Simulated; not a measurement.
## MgS(001) slab, 2 layers: phonons and vibrational spectra

Aim: the phonons of MgS(001) slab, 2 layers at a cell relaxed beforehand at this level. After the zone centre comes a 4×4×1 q mesh on a 8×8×1 k mesh.

Method: DFT PBE, scalar-relativistic, plane waves, PAW.

## (1) Set-up

The cell holds 4 atoms: 2 Mg and 2 S. Its edges and angles: a = 3.588 Å, b = 3.588 Å, c = 29.000 Å, α = 90.0°, β = 90.0°, γ = 90.0°. Vacuum lies along c.

## (2) Modes at Γ

The cell comes from relaxations at this level that are not shown. The zone centre comes first: it holds the modes that light can see, as far as symmetry allows. The response to a homogeneous field gives the Born charges and the dielectric tensor.

The input, input.yaml:

```yaml
crystal:
  lattice:
    - [2.5374112616, 2.5374112616, 0.0]
    - [-2.5374112616, 2.5374112616, 0.0]
    - [0.0, 0.0, 28.9999792]
  atoms:
    - { symbol: Mg, position: [0.0, 0.0, 0.2302859208] }
    - { symbol: Mg, position: [0.5, 0.5, 0.3076454995] }
    - { symbol: S, position: [0.5, 0.5, 0.2191985176] }
    - { symbol: S, position: [0.0, 0.0, 0.3187329027] }
  periodic: [true, true, false]
kpoints:
  mp_grid: { grid: [8, 8, 1] }
hamiltonian:
  xc: pbe
scf:
  occupations: { method: fixed }
output:
  eigenvalues: true
phonons:
  method: dfpt
  dielectric: true
```

Command:

```bash
dft run input.yaml --threads 8 --pin off --max-ram 14336MiB --backend cpu --events-out ev --progress --plain --runs-dir out
```

Numbers of over 12 decimals in the logs are rounded to 6 here.

What it wrote:

```text
Warning: phonons.dielectric: true without phonons.rigid_motions: the static dielectric tensor ε⁰ will be withheld (ε∞, Z* and the rows of modes are given); for a crystal or a slab, whose only rigid motions are the translations, set phonons.rigid_motions: translations
Warning: crystal.symmetry: narrowed to the stabiliser of the run's FFT grids — unitary ops 16 → 8. A phonons.method: dfpt run fills in the rows of the dynamical matrix that it does not solve by its symmetry operations, which is exact only for operations that map its FFT grids onto themselves: filled in by any other, the frequencies could depend on the order in which like atoms are typed, or, by more than the grids' own error, on where the crystal sits among the grids' points. Excluded: 8 operations. The run can therefore solve more perturbations, solve them on more k-points, or both, and cost more. [rest of the remark cut]
Engine: dft, aarch64-unknown-linux-gnu
Pseudopotentials: kind: paw
Pseudopotential: Mg, paw, valence charge 10, recommended cutoff 420 eV (normal), Mg.paw
Pseudopotential: S, paw, valence charge 6, recommended cutoff 420 eV (normal), S.paw
Functional definition: PBE
  parameter kappa = 0.804
  parameter beta = 0.066725
  exchange = pbe_x(kappa = kappa, mu = beta*pi^2/3)
  correlation = pbe_c(beta = beta)
Crystal: 4 atoms, lattice volume = 373.430 Å³
Basis set: ecut = 420 eV, 7245 PW (Γ), exchange–correlation on 48×48×400 points (8 copies of the dense FFT grid, shifted against one another)
Bands: 20, of which v1, the nominal top of the filled ones, is band 16 counted from 1 (15 counted from 0)
Symmetry: 16 space group operations
k-points: 21 of 64 (irreducible under 2 space group operations, time reversal used)
Non-local potential: Mg, projectors of the file, l = 0: 3, l = 1: 2, l = 2: 1
Non-local potential: S, projectors of the file, l = 0: 2, l = 1: 2, l = 2: 2
PAW form: soft (Blöchl's): semilocal exchange-correlation on the pseudo side does not see the compensation charge
PAW one-centre angular grid: Mg, 110 points (default); XC on 64 Gauss nodes
PAW one-centre angular grid: S, 110 points (default); XC on 64 Gauss nodes
Initial density: superposition of atomic densities (neutral atoms: chi_scale 0, normalization atom), corrected by the library's trained network
Initial wavefunctions: pseudopotential atomic-orbital guess
Functional: x = pbe(κ = 0.804, μ = 0.219515), c = pbe(β = 0.066725)
SCF iter   1: F=—  HF=-5656.974711 eV  |F-HF|=—  |Δ(HF+E_count)|=         —  Δρ=6.05e-4  dr2=9.62e-4  ethr=1.77e-3  ⟨swp⟩=8.1  Hψ=2296  notcnv=0  defer=42
preconditioner: auto → Resta (q_TF=auto, 1.812 Å⁻¹)  ε∞=1.6  [insulator: Δε(μ)=3.374 eV  Ē_g=9.546 eV  n_scr=36 (ndim 8)  ℏωp=7.7 eV  f_vac=0.761  ε∞_Penn≈1.6  vacuum switching on, ρ_ref=6.6e-3 e/Å³]
SCF iter   2: F=—  HF=-5656.976098 eV  |F-HF|=—  |Δ(HF+E_count)|=   1.39e-3  Δρ=2.65e-4  dr2=2.12e-4  ethr=3.01e-6  ⟨swp⟩=4.5  Hψ=1324  notcnv=0  defer=42
SCF iter   3: F=—  HF=-5656.976598 eV  |F-HF|=—  |Δ(HF+E_count)|=   5.00e-4  Δρ=9.11e-5  dr2=3.81e-5  ethr=6.63e-7  ⟨swp⟩=3.3  Hψ=733  notcnv=0  defer=42
SCF iter   4: F=—  HF=-5656.976678 eV  |F-HF|=—  |Δ(HF+E_count)|=   8.02e-5  Δρ=2.72e-5  dr2=2.69e-6  ethr=1.19e-7  ⟨swp⟩=2.8  Hψ=660  notcnv=0  defer=42
SCF iter   5: F=—  HF=-5656.976663 eV  |F-HF|=—  |Δ(HF+E_count)|=   1.53e-5  Δρ=1.03e-5  dr2=4.67e-7  ethr=8.40e-9  ⟨swp⟩=3.1  Hψ=783  notcnv=0  defer=42
SCF iter   6: F=—  HF=-5656.976663 eV  |F-HF|=—  |Δ(HF+E_count)|=   4.23e-7  Δρ=1.88e-6  dr2=3.04e-8  ethr=1.46e-9  ⟨swp⟩=2.8  Hψ=695  notcnv=0  defer=42
SCF iter   7: F=—  HF=-5656.976663 eV  |F-HF|=—  |Δ(HF+E_count)|=   4.62e-8  Δρ=6.20e-7  dr2=2.48e-9  ethr=9.49e-11  ⟨swp⟩=2.6  Hψ=696  notcnv=0  defer=42
SCF iter   8: F=—  HF=-5656.976663 eV  |F-HF|=—  |Δ(HF+E_count)|=   7.26e-9  Δρ=1.65e-7  dr2=1.90e-10  ethr=7.75e-12  ⟨swp⟩=3.1  Hψ=774  notcnv=0  defer=42
SCF iter   9: F=-5656.976663 eV  HF=-5656.976663 eV  |F-HF|=2.91e-11  |Δ(HF+E_count)|=  1.46e-10  Δρ=3.94e-8  dr2=2.73e-12  ethr=1.00e-12  ⟨swp⟩=23.3  Hψ=4300  notcnv=0
SCF 1 converged in 9 iterations: F = -5656.976663 eV  dr2 = 2.73e-12
  greatest PAW one-centre occupation: 1.000 electrons in one spin orbital (limit 2), on the Mg atom at site 1 (counted from 0), in its partial waves of l = 0
DFPT response loops at Γ: preconditioner auto → none (the input reference at scf.mixing.eps_inf says where Resta's filter doesn't serve); β = 0.50; Broyden in place of MSR1
── the response to a field inside a basis, on 10×10×1 k-points: an SCF that follows is theirs, and a resumed run solves both again ──
Bands: 17, of which v1, the nominal top of the filled ones, is band 16 counted from 1 (15 counted from 0)
k-points: 15 of 100 (irreducible under 8 space group operations)
Initial density: handed on by an earlier stage of this run
Initial wavefunctions: pseudopotential atomic-orbital guess (no wavefunctions were taken with the density)
Eigensolver: Dense (15 Hₖ)
SCF iter   1: F=—  HF=-5656.972081 eV  |F-HF|=—  |Δ(HF+E_count)|=         —  Δρ=5.63e-5  dr2=2.41e-6  ethr=1.00e-1
preconditioner: auto → Resta (q_TF=auto, 1.812 Å⁻¹)  ε∞=1.8  [insulator: Δε(μ)=3.524 eV  Ē_g=8.651 eV  n_scr=36 (ndim 8)  ℏωp=7.7 eV  f_vac=0.760  ε∞_Penn≈1.8  vacuum switching on, ρ_ref=5.4e-3 e/Å³]
SCF iter   2: F=—  HF=-5656.972084 eV  |F-HF|=—  |Δ(HF+E_count)|=   3.26e-6  Δρ=2.94e-5  dr2=6.66e-7  ethr=7.53e-9
SCF iter   3: F=-5656.972086 eV  HF=-5656.972086 eV  |F-HF|=2.71e-8  |Δ(HF+E_count)|=   1.25e-6  Δρ=1.50e-6  dr2=3.47e-8  ethr=2.08e-9
SCF 1 converged in 3 iterations: F = -5656.972086 eV  dr2 = 3.47e-8
DFPT response loops at Γ: mixed as the last ones told, above
SCF converged after 9 iterations
Free energy (F): -5656.976663 eV
Harris-Foulkes:  -5656.976663 eV  (|F-HF|=2.91e-11)
Internal energy: -5656.976663 eV  (E = F + TS)
E sigma→0 (E₀):  -5656.976663 eV
Fermi energy:    -5.798640 eV
--- Per-component energies (eV) ---
  E_band       = -1044.476269
  E_kinetic    = 368.571952
  E_local      = -44459.302287  (includes V_loc(G=0)·N_el)
  E_nonlocal   = 247.004660
  E_hartree    = 21559.400735
  E_xc         = -254.402767
  E_vxc        = -252.526049  (∫ρ·V_xc dr)
  E_paw        = -1786.009957  (= ΣΔE_a)
  E_vpaw       = -67.026089  (= ΣTr[D̂ρ^β])
  E_aug_tail   = -0.000000  (compensation charges beyond the density's cutoff)
  E_ewald      = 18667.761001
  E_smearing   = -0.000000  (= −TS)
  E_closure    = 0.000000  (closes the sum)
  Σ components = -5656.976663   (vs F -5656.976663, Δ=0.00e0)
--- Band table (eV; the first three rows and the last of 21) ---
  k-point 0: bands = [... 12 lower, -6.5873, -6.5873, -5.9065, -5.9065, -2.2671, -1.5219 (-1.5219°), -0.5740, -0.5545]
  k-point 1: bands = [... 12 lower, -6.5800, -6.5197, -6.3310, -5.8777, -1.7571 (-1.7571°), -1.2306 (-1.2305°), -0.4594, 0.1010]
  k-point 2: bands = [... 12 lower, -7.4881, -6.3362, -6.2687, -5.8182, -1.1512 (-1.1512°), -0.9091 (-0.9091°), -0.0908, 0.5589]
  k-point 20: bands = [... 12 lower, -8.1339, -8.1339, -6.7398, -6.7398, -2.4248, -2.4248, -0.2980, -0.2980]
  ° read free of the cell's end (the report's vacuum.weakly_bound_levels)
--- Phonons (Γ-DFPT): 8 representative perturbations + reference, on 21 of 64 k-points (Σ response iterations 40) ---
  ASR residual: 1.861e-4 → 0.000e0 eV/Å²; symmetrization residual: 5.622e-6 eV/Å²
  The last average, over the group as it would stand without the narrowing to the FFT grids, took up to 3.084e-5 eV/Å² of the zone centre's force constants
  ASR residual per site (eV/Å²): 1.64e-4 1.67e-4 1.85e-4 1.86e-4
  Γ frequencies (cm⁻¹): 0.00 0.00 0.00 133.02 133.02 205.64 238.23 266.64 266.64 278.74 278.74 333.25
  ε∞ (high-frequency dielectric tensor):
        1.872799     0.000000     0.000000
        0.000000     1.872799     0.000000
        0.000000     0.000000     1.166509
  α∞ (the layer's polarisability for a field applied outside it; Å, Gaussian; ε∞ is over the cell's 29.000 Å):
        2.014198     0.000000     0.000000
        0.000000     2.014198     0.000000
        0.000000     0.000000     0.384260
  ε⁰ (static dielectric tensor): not given — the deck does not say what the cell's rigid motions are, and on a molecule in a box or a wire the rigid rotations would enter the sum over the modes at Γ. For a crystal or a slab, whose only rigid motions are the translations, set phonons.rigid_motions: translations.
  Born effective charges Z* (e; rows j = field, columns β = displacement):
    site 0:
         2.42933    0.00000   -0.00000
         0.00000    2.42933   -0.00000
         0.00000    0.00000    0.35287
    site 1:
         2.42933    0.00000    0.00000
         0.00000    2.42933    0.00000
        -0.00000   -0.00000    0.35287
    site 2:
        -2.42933   -0.00000   -0.00000
         0.00000   -2.42933   -0.00000
         0.00000   -0.00000   -0.35287
    site 3:
        -2.42933   -0.00000    0.00000
        -0.00000   -2.42933    0.00000
        -0.00000    0.00000   -0.35287
  Z* charge neutrality: 3.466e-3 e pre-enforcement
  solved inside a basis spanned on kpoints, on 10×10×1 k-points, its susceptibility summed on 12×12×1: ε∞ is read to err by 4.1e-3, Z* by 1.5e-2 e (field_mesh: kpoints solves on kpoints); Z* is corrected for what the basis lacks
  optical modes at Γ without the LO–TO term, one row a degenerate level:
      ω (cm⁻¹)  modes    IR ((D/Å)²/amu)
        133.02      2             0.0000
        205.64      1             0.0000
        238.23      1             0.0000
        266.64      2            39.3954
        278.74      2             0.0000
        333.25      1             0.4156
```

Elapsed: 35 s, on 8 threads of Arm Neoverse V1, shared host; peak memory 1.2 GiB; 4.1 min of CPU time.

Reading the cycles: dr2 is the Hartree energy of the density residual (eV), the measure of convergence; HF is the Harris–Foulkes estimate of the energy, which meets the free energy F at convergence.

Numbers from this step:

```yaml
gap_on_the_k_mesh: 3.374 eV
sum_rule_residual_before_enforcement: 1.86e-4 eV/Å²
miss_of_the_charge_sum_rule: 0.003466 e
estimated_error_of_the_dielectric_tensor: 0.004139
estimated_error_of_the_born_charges: 0.01474 e
point_group: 4/mmm
area_per_atom: 3.219 Å²
highest_optical_mode_at_the_zone_centre_no_lo_to_term: 333.2 cm⁻¹
lowest_optical_zone_centre_mode: 133.0 cm⁻¹
largest_born_charge_third_of_the_trace: 1.737 e
```

Without the LO-TO term. Patterns of degenerate modes are one choice out of their space. Modes at Γ, with each element's share of the kinetic energy:

```csv
mode,frequency (cm⁻¹),symmetry,Mg %,S %
1,0.0,acoustic,43,57
2,0.0,acoustic,43,57
3,0.0,acoustic,43,57
4,133.0,Eg,49,51
5,133.0,Eg,49,51
6,205.6,A1g,56,44
7,238.2,A1g,44,56
8,266.6,Eu,57,43
9,266.6,Eu,57,43
10,278.7,Eg,51,49
11,278.7,Eg,51,49
12,333.2,A2u,57,43
```

Displacements in mode 4 (133.0 cm⁻¹), the largest set to 1:
```
Mg1 -1.00  0.00  0.00
Mg2  1.00  0.00  0.00
S3  -0.89  0.00  0.00
S4   0.89  0.00  0.00
```

Displacements in mode 11 (278.7 cm⁻¹), the largest set to 1:
```
Mg1 -1.00  0.00  0.00
Mg2  1.00  0.00  0.00
S3   0.85  0.00  0.00
S4  -0.85  0.00  0.00
```

High-frequency dielectric tensor, averaged over the cell of height 29.0 Å or as lengthened by the program, vacuum included. Tensor:

```csv
,x,y,z
x,1.873,0,0
y,0,1.873,0
z,0,0,1.167
```

Born charge (rows field, columns displacement) (e), principal values of the symmetric part by kind of site:

```csv
atom,atoms with these values,low,middle,high,mean
Mg1,2,0.35,2.43,2.43,1.74
S3,2,-2.43,-2.43,-0.35,-1.74
```

In full for S3:

```
-2.43  0.00  0.00
 0.00 -2.43  0.00
 0.00  0.00 -0.35
```

Transverse modes. Lines of the infrared spectrum (strongest = 100):

```csv
position (cm⁻¹),label,relative intensity
133,Eg,0.0
206,A1g,0.0
238,A1g,0.0
267,Eu,100
279,Eg,0.0
333,A2u,1.1
```

Before it was imposed, the acoustic sum rule was missed by 1.9e-4 eV/Å² and the charge sum rule by 0.0035 e. Small misses are needed for a sound result but don't prove that mesh and cutoff are converged. The lowest optical mode is real, 133 cm⁻¹.

(Continued in part 2 of 2.)

[Logs are printed without paths, hosts, clocks, repeated set-up lines and the standing remarks that a program may print on its own settings, such as how far it seeks lower states.]

[Hosts, paths, dates, database ids (printed as entryN), source tags and the programs' standing remarks are cut or masked in the printed files.]
